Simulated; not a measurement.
# Calculated records

### SnPt (model cell, started as zinc blende): phonons and vibrational spectra

Symmetry: F-43m, No. 216, cubic system. Conventional cell: a = 5.907 Å, b = 5.907 Å, c = 5.907 Å, α = 90.00°, β = 90.00°, γ = 90.00°. Pt has 4 Sn at 2.56 Å nearest. Sn has 4 Pt at 2.56 Å nearest. Farther neighbours are not listed.

```xyz
2
Lattice="0.0000 2.9533 2.9533 2.9533 0.0000 2.9533 2.9533 2.9533 0.0000" Properties=species:S:1:pos:R:3 pbc="T T T"
Pt    0.0000    0.0000    0.0000
Sn    1.4767    1.4767    1.4767
```

| Quantity | Value |
| --- | --- |
| method | DFT LDA, scalar-relativistic, plane waves, PAW |
| program | unnamed code |
| settings of one run | cutoff 420 eV, 12×12×12 k-mesh, 4×4×4 q-mesh, Methfessel-Paxton occupations, smearing width 0.15 eV |
| cost | 5 runs, 6.9 min in all on 4 threads of Arm Neoverse V2, shared host (the runs of this entry) |
| notes | The structure was built from a prototype and need not be the compound’s stable phase. The program’s warnings: phonon interpolation lacks quadrupole term and vibrations at or below zero. With no gap, or one that is small against the smearing, the frequencies hang on the k mesh and the smearing, most of all near Kohn anomalies. Spin-orbit coupling is left out, which can matter for the heavy elements here. The starting cell was built on a prototype and not taken from a measurement, so the phase need not exist. These are harmonic frequencies at zero temperature: anharmonic shifts, linewidths and thermal expansion are left out. |
| space group after relaxation (within 0.01 Å) | F-43m |
| volume per atom | 25.8 Å³ |
| electronic character | no gap on this mesh |
| highest optical mode at the zone centre (no LO-TO term) | 191 cm⁻¹ |
| lowest optical zone-centre mode | 191 cm⁻¹ |
| lowest mode on the q mesh (acoustic modes at Γ apart) | -22.9 cm⁻¹ |
| highest frequency on the path or at a solved wavevector | 193 cm⁻¹ |
| imaginary modes on the 4×4×4 q mesh | yes |

Modes are clearly imaginary (beyond 10i cm⁻¹) at 6 of the 8 irreducible wavevectors, most at q = (0.25, -0.5, -0.25) (22.9i cm⁻¹), so this structure is not a minimum of the energy. The optical modes at Γ form one degenerate level at 191 cm⁻¹.

[Logs are printed without paths, hosts, clocks, repeated set-up lines and the standing remarks that a program may print on its own settings, such as how far it seeks lower states.]

[Hosts, paths, dates, database ids (printed as entryN), source tags and the programs' standing remarks are cut or masked in the printed files.]
